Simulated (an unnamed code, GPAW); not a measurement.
# A 10-layer slab of Zr(0001): work function by functional and basis, part 2 of 3

Aim: the work function of both faces of a 10-layer slab of Zr(0001), and its spread over functionals and bases.

GPAW 26.7.0 and the unnamed code; unnamed-code plane waves; slab in vacuum with a dipole correction, relaxation; PAW set soft_1 (the session's first sound run).

So far, upper work function (eV): step 2 (relaxation) 4.17.

## Step 3: The slab's potential

With the geometry fixed, the planar mean of the potential gives the vacuum level on each side.

This step: GPAW, PAW setups; slab in vacuum (GPAW 26.7.0).

Contents of run.py:

```python
import json
import numpy as np
from ase import Atoms
from gpaw import GPAW, PW

slab = Atoms(
    ['Zr', 'Zr', 'Zr', 'Zr', 'Zr', 'Zr', 'Zr', 'Zr', 'Zr', 'Zr'],
    positions=[
        [3.23000, 1.86484, 8.00000],
        [0.00000, 0.00000, 10.57270],
        [3.23000, 1.86484, 13.14539],
        [0.00000, 0.00000, 15.71809],
        [3.23000, 1.86484, 18.29078],
        [0.00000, -0.00000, 20.88933],
        [3.23000, 1.86484, 23.46784],
        [0.00000, -0.00000, 26.06112],
        [3.23000, 1.86484, 28.70163],
        [-0.00000, -0.00000, 31.13569]],
    cell=[[3.23, 0.0, 0.0], [1.615, 2.79726, 0.0], [0.0, 0.0, 39.15426]],
    pbc=[True, True, False])

slab.calc = GPAW(mode=PW(400), xc='PBE', kpts={'size': (11, 11, 1), 'gamma': True},
                 occupations={'name': 'fermi-dirac', 'width': 0.1}, nbands='160%',
                 convergence={'density': 1e-05}, maxiter=200,
                 poissonsolver={'dipolelayer': 'xy'},
                 symmetry={'tolerance': 1e-3}, txt='slab.txt')
result = {}
energy = slab.get_potential_energy()
fermi = slab.calc.get_fermi_level()
v = slab.calc.get_electrostatic_potential().mean((0, 1)) - fermi
n = slab.calc.get_pseudo_density().mean((0, 1))
L = slab.cell[2, 2]
z = np.arange(len(v)) * L / len(v)
low, high = slab.positions[:, 2].min(), slab.positions[:, 2].max()
below, above = np.interp([low - 5.8, high + 5.8], z, v)
slopes = [np.interp(x, z, np.gradient(v, z)) for x in (low - 5.8, high + 5.8)]
eps = np.array([[slab.calc.get_eigenvalues(k, s) for k in range(len(slab.calc.get_ibz_k_points()))]
                for s in range(slab.calc.get_number_of_spins())]) - fermi
top, bottom = eps[eps < 0].max(), eps[eps > 0].min()
dipole = slab.get_dipole_moment()[2]
print(f'energy {energy:.4f} eV, Fermi level {fermi:.4f} eV, dipole {dipole:.5f} e A')
print(f'potential 5.8 A off the faces, from the Fermi level: lower {below:.4f} eV, upper {above:.4f} eV')
print(f'slope of the potential there: lower {slopes[0]:.5f}, upper {slopes[1]:.5f} eV/A')
print(f'nearest levels on the mesh: {top:.4f} and {bottom:.4f} eV')
print('magnetic moment', round(slab.get_magnetic_moment(), 3))
result.update(energy=energy, fermi=fermi, dipole=dipole, below=below, above=above, slopes=slopes, edges=[top, bottom],
              z=z.tolist(), v=v.tolist(), n=n.tolist(), positions=slab.positions.tolist(),
              forces=slab.get_forces(apply_constraint=False).tolist(), moments=slab.get_magnetic_moments().tolist())
json.dump(result, open('result.json', 'w'))
```

Command:

```console
$ OMP_NUM_THREADS=1 OPENBLAS_NUM_THREADS=1 python run.py
```

What it wrote:

```text
energy -71.5958 eV, Fermi level 4.8179 eV, dipole 0.00127 e A
potential 5.8 A off the faces, from the Fermi level: lower 4.1963 eV, upper 4.1729 eV
slope of the potential there: lower -0.00047, upper 0.00049 eV/A
nearest levels on the mesh: -0.0153 and 0.0101 eV
magnetic moment 0.0
```

Numbers from this step:

- dipole along the normal: 0.001275 e·Å
- levels nearest the Fermi level on the mesh: -0.01531, 0.01014 eV from the Fermi level
- upper work function: 4.173 eV
- lower work function: 4.196 eV

The electrostatic potential energy of an electron (without an applied field's), less the Fermi level, planar mean oscillates, so the rows of the table below give means over windows of 2.59 Å about each position, cut where the curve ends. Its maxima inside the range that stand out by 2 % of the span (Å: eV): 9.3: -0.111, 11.9: -0.341, 14.4: -0.371, 17.0: -0.321, 19.6: -0.173, 22.2: -0.277, 24.9: -0.364, 27.3: 0.0331, 29.9: -0.958. Its minima: 8.0: -22.4, 10.6: -22.3, 13.2: -22.2, 15.6: -21.9, 18.3: -22.2, 20.9: -22.2, 23.5: -22.2, 26.1: -22.1, 28.7: -22.3, 31.2: -22.3.

Table of electrostatic potential energy of an electron (without an applied field's), less the Fermi level, planar mean by z; means over each step:

| z (Å) | electrostatic potential energy of an electron (without an applied field's), less the Fermi level, planar mean (eV) |
| --- | --- |
| 1.29 | 4.20 |
| 3.88 | 4.17 |
| 6.47 | -1.04 |
| 9.06 | -9.32 |
| 11.65 | -9.46 |
| 14.24 | -9.48 |
| 16.84 | -9.47 |
| 19.42 | -9.24 |
| 22.02 | -9.43 |
| 24.60 | -9.26 |
| 27.20 | -8.87 |
| 29.78 | -10.6 |
| 32.38 | -3.81 |
| 34.97 | 4.13 |
| 37.55 | 4.17 |

The pseudo valence density, planar mean oscillates, so the rows of the table below give means over windows of 2.49 Å about each position, cut where the curve ends. Its maxima inside the range that stand out by 2 % of the span (Å: e/Å³): 8.1: 1.16, 10.6: 1.19, 13.1: 1.15, 15.7: 1.19, 18.2: 1.18, 20.9: 1.19, 23.4: 1.18, 26.1: 1.19, 28.8: 1.15, 31.1: 1.18. Its minima: 9.3: 0.175, 11.8: 0.173, 14.5: 0.173, 17.0: 0.172, 19.7: 0.171, 22.2: 0.172, 24.9: 0.171, 27.3: 0.162, 29.8: 0.203.

The pseudo valence density, planar mean by z; means over each step:

| z (Å) | pseudo valence density, planar mean (e/Å³) |
| --- | --- |
| 1.25 | 1.9e-6 |
| 3.74 | 4.4e-4 |
| 6.23 | 0.0798 |
| 8.71 | 0.520 |
| 11.21 | 0.520 |
| 13.70 | 0.523 |
| 16.19 | 0.524 |
| 18.68 | 0.524 |
| 21.17 | 0.526 |
| 23.66 | 0.526 |
| 26.15 | 0.524 |
| 28.64 | 0.530 |
| 31.13 | 0.519 |
| 33.62 | 0.0168 |
| 36.10 | 9.4e-5 |

Force by atom:

| atom | x (eV/Å) | y (eV/Å) | z (eV/Å) | size |
| --- | --- | --- | --- | --- |
| Zr1 | 0.000 | 0.000 | 0.455 | 0.455 |
| Zr2 | 0.000 | 0.000 | -0.573 | 0.573 |
| Zr3 | 0.000 | 0.000 | 0.041 | 0.041 |
| Zr4 | 0.000 | 0.000 | 0.066 | 0.066 |
| Zr5 | 0.000 | 0.000 | 0.030 | 0.030 |
| Zr6 | 0.000 | 0.000 | -0.002 | 0.002 |
| Zr7 | 0.000 | 0.000 | 0.004 | 0.004 |
| Zr8 | 0.000 | 0.000 | -0.007 | 0.007 |
| Zr9 | 0.000 | 0.000 | 0.020 | 0.020 |
| Zr10 | 0.000 | 0.000 | -0.030 | 0.030 |

The potential is flat to 4.9e-4 eV/Å where it is read, so the vacuum is wide enough. The geometry is the other program's minimum; here the largest force on a free atom is 0.030 eV/Å.

## Step 4: OptPBE vdW: xc = "optPBE-vdW"

The same geometry under optPBE-vdW, to see how far the functional moves the levels against the vacuum (the van der Waals functionals take revPBE setups).

run.py: that of step 3 with these lines changed.

```diff
@@ -21,3 +21,3 @@
 
-slab.calc = GPAW(mode=PW(400), xc='PBE', kpts={'size': (11, 11, 1), 'gamma': True},
+slab.calc = GPAW(mode=PW(400), xc='optPBE-vdW', kpts={'size': (11, 11, 1), 'gamma': True},
                  occupations={'name': 'fermi-dirac', 'width': 0.1}, nbands='160%',
```

What it wrote:

```text
energy -203.6218 eV, Fermi level 4.7630 eV, dipole 0.00158 e A
potential 5.8 A off the faces, from the Fermi level: lower 4.3715 eV, upper 4.3422 eV
slope of the potential there: lower -0.00084, upper 0.00087 eV/A
nearest levels on the mesh: -0.0227 and 0.0091 eV
magnetic moment 0.0
```

Numbers from this step:

```
dipole along the normal                    : 0.001575 e·Å
levels nearest the Fermi level on the mesh : -0.02271, 0.009127 eV from the Fermi level
upper work function                        : 4.342 eV
lower work function                        : 4.372 eV
```

The electrostatic potential energy of an electron (without an applied field's), less the Fermi level, planar mean oscillates, so the rows of the table below give means over windows of 2.59 Å about each position, cut where the curve ends. Its maxima inside the range that stand out by 2 % of the span (Å: eV): 9.3: -0.163, 11.9: -0.385, 14.4: -0.416, 17.0: -0.365, 19.6: -0.216, 22.2: -0.321, 24.9: -0.408, 27.3: -0.00797, 29.9: -1.01. Its minima: 8.0: -22.4, 10.6: -22.2, 13.2: -22.2, 15.6: -21.9, 18.3: -22.1, 20.9: -22.2, 23.5: -22.1, 26.1: -22.1, 28.7: -22.2, 31.2: -22.3.

The electrostatic potential energy of an electron (without an applied field's), less the Fermi level, planar mean by z; means over each step:

| z (Å) | electrostatic potential energy of an electron (without an applied field's), less the Fermi level, planar mean (eV) |
| --- | --- |
| 1.29 | 4.37 |
| 3.88 | 4.34 |
| 6.47 | -0.972 |
| 9.06 | -9.33 |
| 11.65 | -9.45 |
| 14.24 | -9.47 |
| 16.84 | -9.46 |
| 19.42 | -9.24 |
| 22.02 | -9.43 |
| 24.60 | -9.25 |
| 27.20 | -8.87 |
| 29.78 | -10.6 |
| 32.38 | -3.75 |
| 34.97 | 4.28 |
| 37.55 | 4.34 |

The pseudo valence density, planar mean oscillates, so the rows of the table below give means over windows of 2.49 Å about each position, cut where the curve ends. Its maxima inside the range that stand out by 2 % of the span (Å: e/Å³): 8.1: 1.16, 10.6: 1.19, 13.1: 1.15, 15.7: 1.19, 18.2: 1.18, 20.9: 1.19, 23.4: 1.18, 26.1: 1.19, 28.8: 1.15, 31.1: 1.18. Its minima: 9.3: 0.174, 11.8: 0.172, 14.5: 0.172, 17.0: 0.171, 19.7: 0.169, 22.2: 0.170, 24.9: 0.170, 27.3: 0.160, 29.8: 0.202.

Pseudo valence density, planar mean against z; means over each step:

z (Å), pseudo valence density, planar mean (e/Å³) and a bar:
```
     1.25       0.00 
     3.74       0.00 
     6.23       0.08 #####
     8.71       0.52 #############################
    11.21       0.52 #############################
    13.70       0.52 ##############################
    16.19       0.52 ##############################
    18.68       0.52 ##############################
    21.17       0.53 ##############################
    23.66       0.53 ##############################
    26.15       0.52 ##############################
    28.64       0.53 ##############################
    31.13       0.52 #############################
    33.62       0.02 #
    36.10       0.00 
    38.59       0.00
```

Force by atom:

| atom | x (eV/Å) | y (eV/Å) | z (eV/Å) | size |
| --- | --- | --- | --- | --- |
| Zr1 | 0.000 | 0.000 | 0.363 | 0.363 |
| Zr2 | 0.000 | 0.000 | -0.556 | 0.556 |
| Zr3 | 0.000 | 0.000 | 0.036 | 0.036 |
| Zr4 | 0.000 | 0.000 | 0.069 | 0.069 |
| Zr5 | 0.000 | 0.000 | 0.031 | 0.031 |
| Zr6 | 0.000 | 0.000 | -0.001 | 0.001 |
| Zr7 | 0.000 | 0.000 | 0.001 | 0.001 |
| Zr8 | 0.000 | 0.000 | 0.007 | 0.007 |
| Zr9 | 0.000 | 0.000 | -0.028 | 0.028 |
| Zr10 | 0.000 | 0.000 | 0.084 | 0.084 |

The upper face's work function is 4.342 eV, against 4.173 eV in the first plane-wave PBE run at this geometry.

## Step 5: Self-consistent run: xc = "vdW-DF2"

The same geometry under vdW-DF2, to see how far the functional moves the levels against the vacuum (the van der Waals functionals take revPBE setups).

run.py: that of step 4 with these lines changed.

```diff
@@ -21,3 +21,3 @@
 
-slab.calc = GPAW(mode=PW(400), xc='optPBE-vdW', kpts={'size': (11, 11, 1), 'gamma': True},
+slab.calc = GPAW(mode=PW(400), xc='vdW-DF2', kpts={'size': (11, 11, 1), 'gamma': True},
                  occupations={'name': 'fermi-dirac', 'width': 0.1}, nbands='160%',
```

What it wrote:

```text
energy -853.2919 eV, Fermi level 4.8289 eV, dipole 0.00216 e A
potential 5.8 A off the faces, from the Fermi level: lower 4.4690 eV, upper 4.4281 eV
slope of the potential there: lower -0.00072, upper 0.00075 eV/A
nearest levels on the mesh: -0.0139 and 0.0028 eV
magnetic moment 0.0
```

This step gave:

```yaml
dipole_along_the_normal: 0.002157 e·Å
levels_nearest_the_fermi_level_on_the_mesh: -0.01391, 0.002766 eV from the Fermi level
upper_work_function: 4.428 eV
lower_work_function: 4.469 eV
```

The upper face's work function is 4.428 eV, against 4.173 eV in the first plane-wave PBE run at this geometry.

## Step 6: Self-consistent run: xc = "RPBE"

The same geometry under RPBE, to see how far the functional moves the levels against the vacuum.

run.py: that of step 5 with these lines changed.

```diff
@@ -21,3 +21,3 @@
 
-slab.calc = GPAW(mode=PW(400), xc='vdW-DF2', kpts={'size': (11, 11, 1), 'gamma': True},
+slab.calc = GPAW(mode=PW(400), xc='RPBE', kpts={'size': (11, 11, 1), 'gamma': True},
                  occupations={'name': 'fermi-dirac', 'width': 0.1}, nbands='160%',
```

What it wrote:

```text
energy -67.7154 eV, Fermi level 4.9135 eV, dipole 0.00101 e A
potential 5.8 A off the faces, from the Fermi level: lower 4.0756 eV, upper 4.0577 eV
slope of the potential there: lower -0.00054, upper 0.00055 eV/A
nearest levels on the mesh: -0.0092 and 0.0120 eV
magnetic moment 0.0
```

Numbers from this step:

- dipole along the normal: 0.001006 e·Å
- levels nearest the Fermi level on the mesh: -0.009170, 0.01197 eV from the Fermi level
- upper work function: 4.058 eV
- lower work function: 4.076 eV

The electrostatic potential energy of an electron (without an applied field's), less the Fermi level, planar mean oscillates, so the rows of the table below give means over windows of 2.59 Å about each position, cut where the curve ends. Its maxima inside the range that stand out by 2 % of the span (Å: eV): 9.3: -0.196, 11.9: -0.429, 14.4: -0.458, 17.0: -0.408, 19.6: -0.260, 22.2: -0.364, 24.9: -0.452, 27.3: -0.0554, 29.9: -1.04. Its minima: 8.0: -22.5, 10.6: -22.4, 13.2: -22.3, 15.6: -22.0, 18.3: -22.3, 20.9: -22.3, 23.5: -22.2, 26.1: -22.2, 28.7: -22.3, 31.2: -22.4.

The electrostatic potential energy of an electron (without an applied field's), less the Fermi level, planar mean by z; means over each step:

z (Å), electrostatic potential energy of an electron (without an applied field's), less the Fermi level, planar mean (eV) and a bar from the least value:
```
     1.29        4.1 ##############################
     3.88        4.0 ##############################
     6.47       -1.1 ###################
     9.06       -9.4 ###
    11.65       -9.5 ##
    14.24       -9.6 ##
    16.84       -9.6 ##
    19.42       -9.3 ###
    22.02       -9.5 ##
    24.60       -9.3 ###
    27.20       -9.0 ####
    29.78      -10.7 
    32.38       -3.9 ##############
    34.97        4.0 ##############################
    37.55        4.1 ##############################
```

The upper face's work function is 4.058 eV, against 4.173 eV in the first plane-wave PBE run at this geometry.

## Step 7: Real-space grid: mode = "fd"

A real-space grid is a second complete basis, so it checks the plane-wave result.

run.py: that of step 6 with these lines changed.

```diff
@@ -3,3 +3,3 @@
 from ase import Atoms
-from gpaw import GPAW, PW
+from gpaw import GPAW
 
@@ -21,3 +21,3 @@
 
-slab.calc = GPAW(mode=PW(400), xc='RPBE', kpts={'size': (11, 11, 1), 'gamma': True},
+slab.calc = GPAW(mode='fd', h=0.18, xc='PBE', kpts={'size': (11, 11, 1), 'gamma': True},
                  occupations={'name': 'fermi-dirac', 'width': 0.1}, nbands='160%',
```

What it wrote:

```text
energy -72.3037 eV, Fermi level -4.1846 eV, dipole 0.00123 e A
potential 5.8 A off the faces, from the Fermi level: lower 4.1966 eV, upper 4.1724 eV
slope of the potential there: lower -0.00037, upper 0.00036 eV/A
nearest levels on the mesh: -0.0151 and 0.0104 eV
magnetic moment 0.0
```

This step gave:

```yaml
dipole_along_the_normal: 0.001227 e·Å
levels_nearest_the_fermi_level_on_the_mesh: -0.01510, 0.01042 eV from the Fermi level
upper_work_function: 4.172 eV
lower_work_function: 4.197 eV
```

The electrostatic potential energy of an electron (without an applied field's), less the Fermi level, planar mean oscillates, so the rows of the table below give means over windows of 2.63 Å about each position, cut where the curve ends. Its maxima inside the range that stand out by 2 % of the span (Å: eV): 9.2: -0.123, 11.9: -0.302, 14.4: -0.360, 16.9: -0.364, 19.6: -0.173, 22.2: -0.286, 24.8: -0.299, 27.5: -0.0475, 29.9: -0.952. Its minima: 8.0: -22.4, 10.6: -22.2, 13.2: -21.8, 15.7: -22.2, 18.3: -22.3, 20.9: -22.1, 23.5: -22.3, 26.1: -22.1, 28.7: -22.2, 31.1: -22.2.

Table of electrostatic potential energy of an electron (without an applied field's), less the Fermi level, planar mean by z; means over each step:

| z (Å) | electrostatic potential energy of an electron (without an applied field's), less the Fermi level, planar mean (eV) |
| --- | --- |
| 1.31 | 4.20 |
| 3.94 | 4.17 |
| 6.57 | -2.06 |
| 9.21 | -9.55 |
| 11.83 | -9.64 |
| 14.46 | -9.69 |
| 17.09 | -9.65 |
| 19.73 | -9.41 |
| 22.36 | -9.58 |
| 24.98 | -9.44 |
| 27.61 | -9.03 |
| 30.25 | -10.5 |
| 32.88 | 0.559 |
| 35.50 | 4.16 |
| 38.13 | 4.17 |

The upper face's work function is 4.172 eV, against 4.173 eV in the first plane-wave PBE run at this geometry.

## Step 8: Result by level

The series side by side:

| no. | run | upper work function (eV) | lower work function (eV) |
| --- | --- | --- | --- |
| 1 | pw | 4.173 | 4.196 |
| 2 | optPBE vdW | 4.342 | 4.372 |
| 3 | vdW DF2 | 4.428 | 4.469 |
| 4 | RPBE | 4.058 | 4.076 |
| 5 | fd | 4.172 | 4.197 |

[end of part 2 of 3]

[Logs are printed without paths, hosts, clocks, repeated set-up lines and the standing remarks that a program may print on its own settings, such as how far it seeks lower states.]

[Hosts, paths, dates, database ids (printed as entryN), source tags and the programs' standing remarks are cut or masked in the printed files.]
